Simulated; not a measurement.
## TaSi2P4 bilayer, AB: dipole of the cell against applied field, fitted and tested on a withheld row

System: TaSi2P4 bilayer, AB, 8 P, 4 Si and 2 Ta in the cell. Cell as run: a = 3.489, b = 3.489, c = 39.762 Å, angles 90.0, 90.0, 120.0°, 14 atoms. From the study “TaSi2P4 bilayer (AB) in a perpendicular field”.

Method: plane-wave DFT, PBE-D3(BJ), built-in PAW; response to a field along the normal, atoms held. The program's warnings: xc potential rough in thin density. There is no gap over 0.03 eV, with or without the field. The first relaxation ran with spin and lost its moment, and the later runs have none; other magnetic states were not tried. Spin-orbit coupling is left out, which matters for the bands of elements this heavy. The outer anions sit over the metal atoms, one of several polytypes of such layers and not the lowest for every compound.

Results; the value marked ? is withheld:

```
applied field (V/Å)  dipole of the cell (e·Å)
               -0.3                    -0.415
               -0.1                    -0.138
                  0                     0.000
                0.1                         ?
                0.5                     0.691
```

**Question.** Choose a law, fit it, and give the withheld dipole of the cell (applied field = 0.1 V/Å).

**Law.** In a weak field the induced dipole is proportional to the field, so the points should lie on a straight line whose intercept is the permanent dipole. In symbols, p = c0 + c1 F, with dipole of the cell in e·Å.

**Fit.** Least squares on 4 rows: the means are 0.025 for F and 0.0345 for the value; the sums about the means are Sxx = 0.3475 and Sxy = 0.48035. So c1 = Sxy/Sxx = 1.3823 and c0 = 0.0345 − c1 × 0.025 = -5.7554e-5.

```
applied field (V/Å)  computed      fit  computed − fit
               -0.3    -0.415  -0.4147         -0.0003
               -0.1    -0.138  -0.1383          0.0003
                  0     0.000  -0.0001          0.0001
                0.5     0.691   0.6911         -0.0001
```

The slope, 1.38 e Å²/V, is the response of the cell; times 14.40 eV Å it is a polarisability volume α of 19.9 Å³. Over the cell's area of 10.54 Å², 4πα/A = 23.7 Å, which in a slab model is d (1 − 1/ε).

**Prediction.** At applied field = 0.1 V/Å the law predicts 0.1382 e·Å. The computed value is 0.138 e·Å, within one unit of its last digit of the prediction. The row lies between fitted rows, so this is an interpolation. The miss is of the size of the rounding of the printed values.

Wall times in the study that this comes from, which may hold more runs than are used here (PBE-D3(BJ), TaSi2P4, 14 atoms, k-mesh 18×18×1, cutoff 420 eV), all on 4 threads of Arm Neoverse V1, shared host:

| run | runs | wall time |
| --- | --- | --- |
| SCF, bands and DOS | 2 | 98 s to 1.7 min each |
| SCF and bands | 3 | 61 to 64 s each |

[Logs are printed without paths, hosts, clocks, repeated set-up lines and the standing remarks that a program may print on its own settings, such as how far it seeks lower states.]

[Hosts, paths, dates, database ids (printed as entryN), source tags and the programs' standing remarks are cut or masked in the printed files.]

[Maps of the electrostatic potential energy from the program leave out the sawtooth potential of an applied field or a dipole correction, so their vacuum need not be flat; planar profiles and work functions include it.]
